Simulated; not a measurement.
# Scatterers in a linear Sn chain, part 2 of 5

Which defect blocks the current most, and in which spin?

DFT LDA, plane waves, PAW; relaxation of a chain's period (the session's first sound run).

So far. Step 2 (The relaxed wire): The cell's length comes to 2.660 Å with no moment.

## (3) The wire at its relaxed period

This step: DFT LDA, plane waves, PAW; channels and complex bands of a perfect chain.

At the relaxed period the Bloch states of the perfect chain are found at each energy: those that move forward count the open channels, and those that decay describe how a disturbance dies away inside the wire itself. An energy step of 0.035 eV is under the 0.039 eV that the program asks for its thermal average at 300 K.

File input.yaml:

```yaml
crystal:
  lattice:
    - [7.5, 0.0, 0.0]
    - [0.0, 7.5, 0.0]
    - [0.0, 0.0, 2.6602017338]
  atoms:
    - { symbol: Sn, position: [0.5, 0.5, 0.0] }
kpoints:
  mp_grid: { grid: [1, 1, 31] }
scf:
  occupations: { method: fermi_dirac, width: 0.05 }
hamiltonian:
  xc: lda
output:
  transmission:
    e_range: [-2, 2]
    de: 0.035
    kmesh: [1, 1]
    reduced_basis: true
    leads: [[0, 0]]
```

Launch:

```bash
$ dft run input.yaml --threads 4 --pin off --max-ram 8192MiB --backend cpu --events-out ev --progress --plain --runs-dir out
```

Numbers of over 12 decimals in the logs are rounded to 6 here.

Log:

```text
[...]
Crystal: 1 atoms, lattice volume = 149.636 Å³
Basis set: ecut = 420 eV, 3009 PW (Γ)
Bands: 11, of which v1, the nominal top of the filled ones, is band 7 counted from 1 (6 counted from 0)
Symmetry: 16 space group operations
[...]
k-points: 16 of 31
[...]
SCF iter   1: F=—  HF=-5877.868857 eV  |F-HF|=—  |Δ(HF+E_count)|=         —  Δρ=3.63e-3  dr2=1.44e-2  ethr=1.77e-3  ⟨swp⟩=6.0  Hψ=1274  notcnv=0
[...]
SCF iter   6: F=-5877.864539 eV  HF=-5877.864539 eV  |F-HF|=9.95e-9  |Δ(HF+E_count)|=   8.34e-8  Δρ=2.56e-6  dr2=2.37e-8  ethr=7.14e-10  ⟨swp⟩=5.1  Hψ=743  notcnv=0
SCF 1 converged in 6 iterations: F = -5877.864539 eV  dr2 = 2.37e-8
[...]
transmission: 4 of 24 steps passed
transmission: 8 of 24 steps passed
[...]
transmission: 24 of 24 steps passed
SCF converged after 6 iterations
Free energy (F): -5877.864539 eV
[...]
Internal energy: -5877.855491 eV  (E = F + TS)
E sigma→0 (E₀):  -5877.860015 eV
Entropy (-TS):   -0.009048 eV (-9.048 meV/atom)
Fermi energy:    -1.935417 eV
[...]
--- Band table (eV; the first three rows and the last of 16) ---
  k-point 0: bands = [... 3 lower, -22.9847, -22.9847, -10.5940, -2.8898, -2.8898, 1.2799, 2.5986, 3.8544]
  k-point 1: bands = [... 3 lower, -22.9890, -22.9890, -10.5724, -2.8641, -2.8641, 1.3012, 2.6202, 3.8754]
  k-point 2: bands = [... 3 lower, -23.0018, -23.0018, -10.5072, -2.7870, -2.7870, 1.3651, 2.6850, 3.9386]
  k-point 15: bands = [... 3 lower, -23.1084, -22.7702, -5.2269, -4.4286, 1.4828, 1.4828, 4.8918, 4.8918]
--- Transmission ---
  basis      : 497 plane waves across, 4 finite elements along
  points     : 1, standing for a mesh of 1 x 1
  filling    : by the input's occupations and mesh, since the crystals that have channels conduct as metals do. If one of these is a semiconductor, that mesh has misplaced its level
  energies   : 115 from -2.000000 to 1.990000 eV about the Fermi level, 0.035000 eV apart; the leads are filled to 0.000000 eV, and channels, transmission and decay are at -0.005000 eV
  crystal 0  : Sn1, at the sites [0, 0], period 2.6602 Å: whole cells are its period
    offset         : up to 0.0000 Å between an atom of the period and one for which it stands
    filled         : 20.3 meV over the level at which it is neutral
    channels       : 3.000000e0 a spin
    conductance    : 4.1323e14 S/m² at 300 K; may be off by some 0.0 % by where its bands' edges are placed, 0.0 % from the distance to neutral
```

Wall time 7.7 s (4 threads of Arm Neoverse V2, shared host); peak memory 0.47 GiB.

In the SCF lines HF is the Harris–Foulkes energy and dr2 the Hartree energy of the density residual, in eV; the loop may stop once dr2 is under the threshold and the program's other checks hold. Hψ counts applications of the Hamiltonian.

Numbers from this step:

```yaml
channels_at_the_energy_nearest_the_fermi_level_one_spin: 3
conductance_of_the_lead_as_this_run_defines_it: 3.000 G₀
band_gap: 0 eV
```

Table of open channels of the lead, one spin by energy, zero at the Fermi level:

energy (eV), open channels of the lead, one spin and a bar from the least value:
```
    -2.00       1.00 
    -1.90       1.00 
    -1.79       1.00 
    -1.69       1.00 
    -1.58       1.00 
    -1.48       1.00 
    -1.37       1.00 
    -1.23       1.00 
    -1.12       1.00 
    -1.02       1.00 
    -0.92       3.00 ##############################
    -0.81       3.00 ##############################
    -0.70       3.00 ##############################
    -0.60       3.00 ##############################
    -0.49       3.00 ##############################
    -0.39       3.00 ##############################
    -0.28       3.00 ##############################
    -0.18       3.00 ##############################
    -0.07       3.00 ##############################
    -0.01       3.00 ##############################
     0.07       3.00 ##############################
     0.17       3.00 ##############################
     0.28       3.00 ##############################
     0.38       3.00 ##############################
     0.48       3.00 ##############################
     0.59       3.00 ##############################
     0.69       3.00 ##############################
     0.80       3.00 ##############################
     0.91       3.00 ##############################
     1.01       3.00 ##############################
     1.11       3.00 ##############################
     1.22       3.00 ##############################
     1.36       3.00 ##############################
     1.47       3.00 ##############################
     1.57       3.00 ##############################
     1.68       3.00 ##############################
     1.78       3.00 ##############################
     1.89       3.00 ##############################
     1.99       3.00 ##############################
```

The slowest values at each energy, most degenerate partners merged, listed up to 1.5 1/Å. Im kz of the slowest decaying states against energy, zero at the Fermi level:

| energy (eV) | decay 1 (Å⁻¹) | decay 2 (Å⁻¹) | decay 3 (Å⁻¹) | decay 4 (Å⁻¹) |
| --- | --- | --- | --- | --- |
| -2.000 | 0.478 | 1.19 | 1.33 | 1.43 |
| -1.790 | 0.429 | 1.17 | 1.30 | 1.41 |
| -1.615 | 0.382 | 1.15 | 1.29 | 1.40 |
| -1.405 | 0.317 | 1.12 | 1.26 | 1.38 |
| -1.195 | 0.232 | 1.09 | 1.24 | 1.36 |
| -0.985 | 0.0827 | 1.07 | 1.22 | 1.35 |
| -0.810 | 1.05 | 1.20 | 1.33 | 1.35 |
| -0.600 | 1.02 | 1.18 | 1.31 | 1.33 |
| -0.390 | 0.990 | 1.15 | 1.30 | 1.31 |
| -0.215 | 0.965 | 1.13 | 1.28 | 1.29 |
| -0.005 | 0.935 | 1.11 | 1.26 | 1.27 |
| 0.205 | 0.904 | 1.08 | 1.24 | 1.24 |
| 0.415 | 0.872 | 1.05 | 1.22 | 1.22 |
| 0.590 | 0.844 | 1.03 | 1.20 | 1.21 |
| 0.800 | 0.810 | 1.00 | 1.17 | 1.19 |
| 1.010 | 0.774 | 0.974 | 1.15 | 1.16 |
| 1.185 | 0.743 | 0.949 | 1.13 | 1.15 |
| 1.395 | 0.703 | 0.919 | 1.10 | 1.12 |
| 1.605 | 0.661 | 0.888 | 1.08 | 1.10 |
| 1.815 | 0.617 | 0.855 | 1.05 | 1.08 |

By hand: the program gives 4.1323 × 10^14 S/m² over the cell's cross-section of 56.25 Å² = 5.625 × 10^-19 m², so one cell conducts 2.324 × 10^-4 S. Divided by G0 = 2e²/h = 7.748 × 10^-5 S this is 3.00 G0, a resistance of 4.30 kΩ.

At the computed energy nearest the Fermi level there are 3 channels a spin, and the thermal average gives 3.00 G₀.

## (4) Relaxing the junction, spin none, defect S placed at the side, bridge site

This step: DFT LDA, plane waves, PAW; relaxation of a junction in a chain, ends held.

System of this step: linear Sn chain, S placed at the side, bridge site. The cell holds 13 atoms: 12 Sn and 1 S. Its edges and angles: a = 7.500 Å, b = 7.500 Å, c = 31.922 Å, α = 90.0°, β = 90.0°, γ = 90.0°. Regions: held atoms, 7 atoms (7 Sn); free atoms, 6 atoms (5 Sn and 1 S). Vacuum lies along a and b. The structure's axis is c.

6 atoms at the defect are free to relax, while 7 stay where the perfect chain has them, so that the ends still repeat as a lead.

File input.yaml:

```yaml
crystal:
  lattice:
    - [7.5, 0.0, 0.0]
    - [0.0, 7.5, 0.0]
    - [0.0, 0.0, 31.9224208059]
  atoms:
    - { symbol: Sn, position: [0.5, 0.5, 0.0] }
    - { symbol: Sn, position: [0.5, 0.5, 0.083333333] }
    - { symbol: Sn, position: [0.5, 0.5, 0.166666667] }
    - { symbol: Sn, position: [0.5, 0.5, 0.25] }
    - { symbol: Sn, position: [0.5, 0.5, 0.333333333] }
    - { symbol: Sn, position: [0.5, 0.5, 0.416666667] }
    - { symbol: Sn, position: [0.5, 0.5, 0.5] }
    - { symbol: Sn, position: [0.5, 0.5, 0.583333333] }
    - { symbol: Sn, position: [0.5, 0.5, 0.666666667] }
    - { symbol: Sn, position: [0.5, 0.5, 0.75] }
    - { symbol: Sn, position: [0.5, 0.5, 0.833333333] }
    - { symbol: Sn, position: [0.5, 0.5, 0.916666667] }
    - { symbol: S, position: [0.5, 0.76434553, 0.540495049] }
kpoints:
  mp_grid: { grid: [1, 1, 2] }
scf:
  occupations: { method: fermi_dirac, width: 0.05 }
hamiltonian:
  xc: lda
relax:
  constraints: [{ sites: [0, 1, 2, 3, 9, 10, 11] }]
  f_tol: 0.03
  max_steps: 40
```

Log:

```text
[...]
Crystal: 13 atoms, lattice volume = 1795.636 Å³
Basis set: ecut = 420 eV, 35195 PW (Γ)
Bands: 105, of which v1, the nominal top of the filled ones, is band 87 counted from 1 (86 counted from 0)
Symmetry: 2 space group operations
[...]
k-points: 2
[...]
SCF iter   1: F=—  HF=-71404.827137 eV  |F-HF|=—  |Δ(HF+E_count)|=         —  Δρ=4.56e-3  dr2=2.07e0  ethr=1.77e-3  ⟨swp⟩=6.0  Hψ=773  notcnv=0
[...]
SCF iter   7: F=-71404.674637 eV  HF=-71404.674640 eV  |F-HF|=3.36e-6  |Δ(HF+E_count)|=   2.33e-6  Δρ=1.02e-5  dr2=4.80e-6  ethr=1.29e-8  ⟨swp⟩=5.0  Hψ=633  notcnv=0
SCF 1 converged in 7 iterations: F = -71404.674637 eV  dr2 = 4.80e-6
[...]
relax step   1: F+E_penalty+E_count = -71404.67463666 eV  Δ(F+E_penalty+E_count) = +0.000e0 eV  max|allowed force component| = 1.426e0 eV/Å  Δτ_max = 0.0000 Å  (7 SCF iters, dr2 threshold 2.25e-5 eV, accepted)
[...]
SCF iter   6: F=-71404.854484 eV  HF=-71404.854496 eV  |F-HF|=1.19e-5  |Δ(HF+E_count)|=   1.04e-5  Δρ=2.13e-5  dr2=1.86e-5  ethr=5.75e-8  ⟨swp⟩=4.0  Hψ=704  notcnv=0
SCF 2 converged in 6 iterations: F = -71404.854484 eV  dr2 = 1.86e-5
[...]
relax step   2: F+E_penalty+E_count = -71404.85448415 eV  Δ(F+E_penalty+E_count) = -1.798e-1 eV  max|allowed force component| = 6.990e-1 eV/Å  Δτ_max = 0.1913 Å  (6 SCF iters, dr2 threshold 1.00e-4 eV, accepted)
SCF iter   1: F=—  HF=-71405.006014 eV  |F-HF|=—  |Δ(HF+E_count)|=         —  Δρ=1.51e-3  dr2=7.83e-2  ethr=1.71e-3  ⟨swp⟩=6.0  Hψ=525  notcnv=0  defer=3
[...]
SCF iter   6: F=-71404.992415 eV  HF=-71404.992417 eV  |F-HF|=2.13e-6  |Δ(HF+E_count)|=   1.69e-6  Δρ=9.87e-6  dr2=3.49e-6  ethr=1.76e-8  ⟨swp⟩=5.0  Hψ=643  notcnv=0
SCF 3 converged in 6 iterations: F = -71404.992415 eV  dr2 = 3.49e-6
relax step   3: F+E_penalty+E_count = -71404.99241526 eV  Δ(F+E_penalty+E_count) = -1.379e-1 eV  max|allowed force component| = 2.114e-1 eV/Å  Δτ_max = 0.1949 Å  (6 SCF iters, dr2 threshold 3.05e-5 eV, accepted)
[... from here on, the SCF cycles and remarks between the steps are left out ...]
relax step   4: F+E_penalty+E_count = -71405.10262131 eV  Δ(F+E_penalty+E_count) = -1.102e-1 eV  max|allowed force component| = 2.115e-1 eV/Å  Δτ_max = 0.1966 Å  (6 SCF iters, dr2 threshold 4.09e-6 eV, accepted)
relax step   5: F+E_penalty+E_count = -71405.23181352 eV  Δ(F+E_penalty+E_count) = -1.292e-1 eV  max|allowed force component| = 2.512e-1 eV/Å  Δτ_max = 0.1959 Å  (7 SCF iters, dr2 threshold 4.09e-6 eV, accepted)
relax step   6: F+E_penalty+E_count = -71405.33778120 eV  Δ(F+E_penalty+E_count) = -1.060e-1 eV  max|allowed force component| = 2.612e-1 eV/Å  Δτ_max = 0.1952 Å  (6 SCF iters, dr2 threshold 6.31e-5 eV, accepted)
relax step   7: F+E_penalty+E_count = -71405.42897934 eV  Δ(F+E_penalty+E_count) = -9.120e-2 eV  max|allowed force component| = 1.942e-1 eV/Å  Δτ_max = 0.1951 Å  (6 SCF iters, dr2 threshold 6.82e-5 eV, accepted)
relax step   8: F+E_penalty+E_count = -71405.51269130 eV  Δ(F+E_penalty+E_count) = -8.371e-2 eV  max|allowed force component| = 1.703e-1 eV/Å  Δτ_max = 0.1965 Å  (6 SCF iters, dr2 threshold 2.08e-5 eV, accepted)
relax step   9: F+E_penalty+E_count = -71405.56306255 eV  Δ(F+E_penalty+E_count) = -5.037e-2 eV  max|allowed force component| = 1.304e-1 eV/Å  Δτ_max = 0.1951 Å  (6 SCF iters, dr2 threshold 1.60e-5 eV, accepted)
relax step  10: F+E_penalty+E_count = -71405.59666509 eV  Δ(F+E_penalty+E_count) = -3.360e-2 eV  max|allowed force component| = 1.625e-1 eV/Å  Δτ_max = 0.1953 Å  (6 SCF iters, dr2 threshold 9.95e-6 eV, accepted)
relax step  11: F+E_penalty+E_count = -71405.60506079 eV  Δ(F+E_penalty+E_count) = -8.396e-3 eV  max|allowed force component| = 9.807e-2 eV/Å  Δτ_max = 0.1041 Å  (5 SCF iters, dr2 threshold 1.55e-5 eV, accepted)
relax step  12: F+E_penalty+E_count = -71405.60448821 eV  Δ(F+E_penalty+E_count) = +5.726e-4 eV  max|allowed force component| = 2.324e-1 eV/Å  Δτ_max = 0.1207 Å  (6 SCF iters, dr2 threshold 3.50e-6 eV, rejected (line search))
relax step  13: F+E_penalty+E_count = -71405.60983425 eV  Δ(F+E_penalty+E_count) = -4.773e-3 eV  max|allowed force component| = 3.059e-2 eV/Å  Δτ_max = 0.0583 Å  (8 SCF iters, accepted)
relax step  14: F+E_penalty+E_count = -71405.60885485 eV  Δ(F+E_penalty+E_count) = +9.794e-4 eV  max|allowed force component| = 1.687e-1 eV/Å  Δτ_max = 0.0654 Å  (7 SCF iters, rejected (line search))
relax step  15: F+E_penalty+E_count = -71405.61108413 eV  Δ(F+E_penalty+E_count) = -1.250e-3 eV  max|allowed force component| = 1.770e-2 eV/Å  Δτ_max = 0.0327 Å  (7 SCF iters, accepted)
relax step  16: F+E_penalty+E_count = -71405.61196957 eV  Δ(F+E_penalty+E_count) = -8.854e-4 eV  max|allowed force component| = 7.358e-3 eV/Å  Δτ_max = 0.0492 Å  (7 SCF iters, accepted)
relax step  17: F+E_penalty+E_count = -71405.61250886 eV  Δ(F+E_penalty+E_count) = -5.393e-4 eV  max|allowed force component| = 2.015e-2 eV/Å  Δτ_max = 0.0732 Å  (8 SCF iters, accepted)
SCF iter   1: F=—  HF=-71405.613472 eV  |F-HF|=—  |Δ(HF+E_count)|=         —  Δρ=3.64e-4  dr2=3.03e-3  ethr=1.14e-5  ⟨swp⟩=3.0  Hψ=532  notcnv=0  defer=11
[...]
SCF iter   6: F=-71405.612617 eV  HF=-71405.612617 eV  |F-HF|=5.67e-8  |Δ(HF+E_count)|=   1.62e-7  Δρ=1.62e-6  dr2=9.44e-8  ethr=5.75e-11  ⟨swp⟩=4.0  Hψ=918  notcnv=0
SCF 18 converged in 6 iterations: F = -71405.612617 eV  dr2 = 9.44e-8
relax step  18: F+E_penalty+E_count = -71405.61261716 eV  Δ(F+E_penalty+E_count) = -1.083e-4 eV  max|allowed force component| = 8.810e-3 eV/Å  Δτ_max = 0.0372 Å  (6 SCF iters, accepted)
SCF converged after 6 iterations
Free energy (F): -71405.612617 eV
[...]
Internal energy: -71405.512223 eV  (E = F + TS)
E sigma→0 (E₀):  -71405.562420 eV
Entropy (-TS):   -0.100395 eV (-7.723 meV/atom)
Fermi energy:    -1.731155 eV
[...]
--- Forces (eV/Å), atoms counted from 1 ---
  atom   1  Sn     0.00000000     0.04701152     0.00166627
  atom   2  Sn     0.00000000    -0.02559285     0.25858184
  atom   3  Sn     0.00000000     0.18491411    -0.10467294
  atom   4  Sn     0.00000000    -0.18740964     0.60153848
  atom   5  Sn     0.00000000    -0.00010419    -0.00880959
  atom   6  Sn     0.00000000    -0.00638745     0.00425101
  atom   7  Sn     0.00000000     0.00667832    -0.00747399
  atom   8  Sn     0.00000000    -0.00581880     0.00378541
  atom   9  Sn     0.00000000     0.00871465     0.00494724
  atom  10  Sn     0.00000000     0.00698138    -0.54166708
  atom  11  Sn     0.00000000    -0.08728957    -0.00142273
  atom  12  Sn     0.00000000     0.05624448    -0.21176107
  atom  13  S      0.00000000     0.00203060     0.00097810
  max |Σ_I F_I| component: 5.91e-5 eV/Å
--- Relaxed structure (18 steps of the walk, 16 accepted, 0 SCFs on fresh bases) ---
  F+E_penalty+E_count = -71405.61261716 eV   max|allowed force component| = 8.810e-3 eV/Å
  atoms:
    - { symbol: Sn, position: [0.5, 0.5, 0.0] }
    - { symbol: Sn, position: [0.5, 0.5, 0.083333333] }
    - { symbol: Sn, position: [0.5, 0.5, 0.166666667] }
    - { symbol: Sn, position: [0.5, 0.5, 0.25] }
    - { symbol: Sn, position: [0.5, 0.599414, 0.333608] }
    - { symbol: Sn, position: [0.5, 0.681587, 0.415736] }
    - { symbol: Sn, position: [0.5, 0.444417, 0.487969] }
    - { symbol: Sn, position: [0.5, 0.421648, 0.590155] }
    - { symbol: Sn, position: [0.5, 0.614471, 0.670284] }
    - { symbol: Sn, position: [0.5, 0.5, 0.75] }
    - { symbol: Sn, position: [0.5, 0.5, 0.833333333] }
    - { symbol: Sn, position: [0.5, 0.5, 0.916666667] }
    - { symbol: S, position: [0.5, 0.676071, 0.542471] }
```

The job ended after 69 s (4 threads; peak memory 2.1 GiB).

Relaxation path:

| step | energy less that of the first step (eV) | largest force component (eV/Å) |
| --- | --- | --- |
| 1 | 0.0000 | 1.4263 |
| 2 | -0.1798 | 0.6990 |
| 3 | -0.3178 | 0.2114 |
| 4 | -0.4280 | 0.2115 |
| 5 | -0.5572 | 0.2512 |
| 6 | -0.6631 | 0.2612 |
| 7 | -0.7543 | 0.1942 |
| 8 | -0.8381 | 0.1703 |
| 9 | -0.8884 | 0.1304 |
| 10 | -0.9220 | 0.1625 |
| 11 | -0.9304 | 0.0981 |
| 12 | -0.9299 | 0.2324 |
| 13 | -0.9352 | 0.0306 |
| 14 | -0.9342 | 0.1687 |
| 15 | -0.9364 | 0.0177 |
| 16 | -0.9373 | 0.0074 |
| 17 | -0.9379 | 0.0202 |
| 18 | -0.9380 | 0.0088 |

Relaxation steps 12, 14 were tried and not accepted.

The run keeps the 2 symmetry operations that it works with, so distortions that break them were not tested.

The atoms that moved most (Å):

| atom | dx | dy | dz | length |
| --- | --- | --- | --- | --- |
| Sn6 | 0.000 | 1.362 | -0.030 | 1.362 |
| Sn9 | 0.000 | 0.859 | 0.115 | 0.866 |
| Sn5 | 0.000 | 0.746 | 0.009 | 0.746 |
| S13 | 0.000 | -0.662 | 0.063 | 0.665 |
| Sn8 | 0.000 | -0.588 | 0.218 | 0.627 |
| Sn7 | 0.000 | -0.417 | -0.384 | 0.567 |

Numbers from this step:

| Property | Result |
| --- | --- |
| energy at zero smearing | -71405.5624 eV |

The largest force component on a free atom ends at 0.009 eV/Å, under the limit of 0.03. S ends nearest to Sn at 2.44 Å and Sn at 2.46 Å. 5 atoms of the wire itself, hydrogen apart, moved by over 0.45 Å, up to 1.36 Å.

[end of part 2 of 5]

[Logs are printed without paths, hosts, clocks, repeated set-up lines and the standing remarks that a program may print on its own settings, such as how far it seeks lower states.]

[Hosts, paths, dates, database ids (printed as entryN), source tags and the programs' standing remarks are cut or masked in the printed files.]
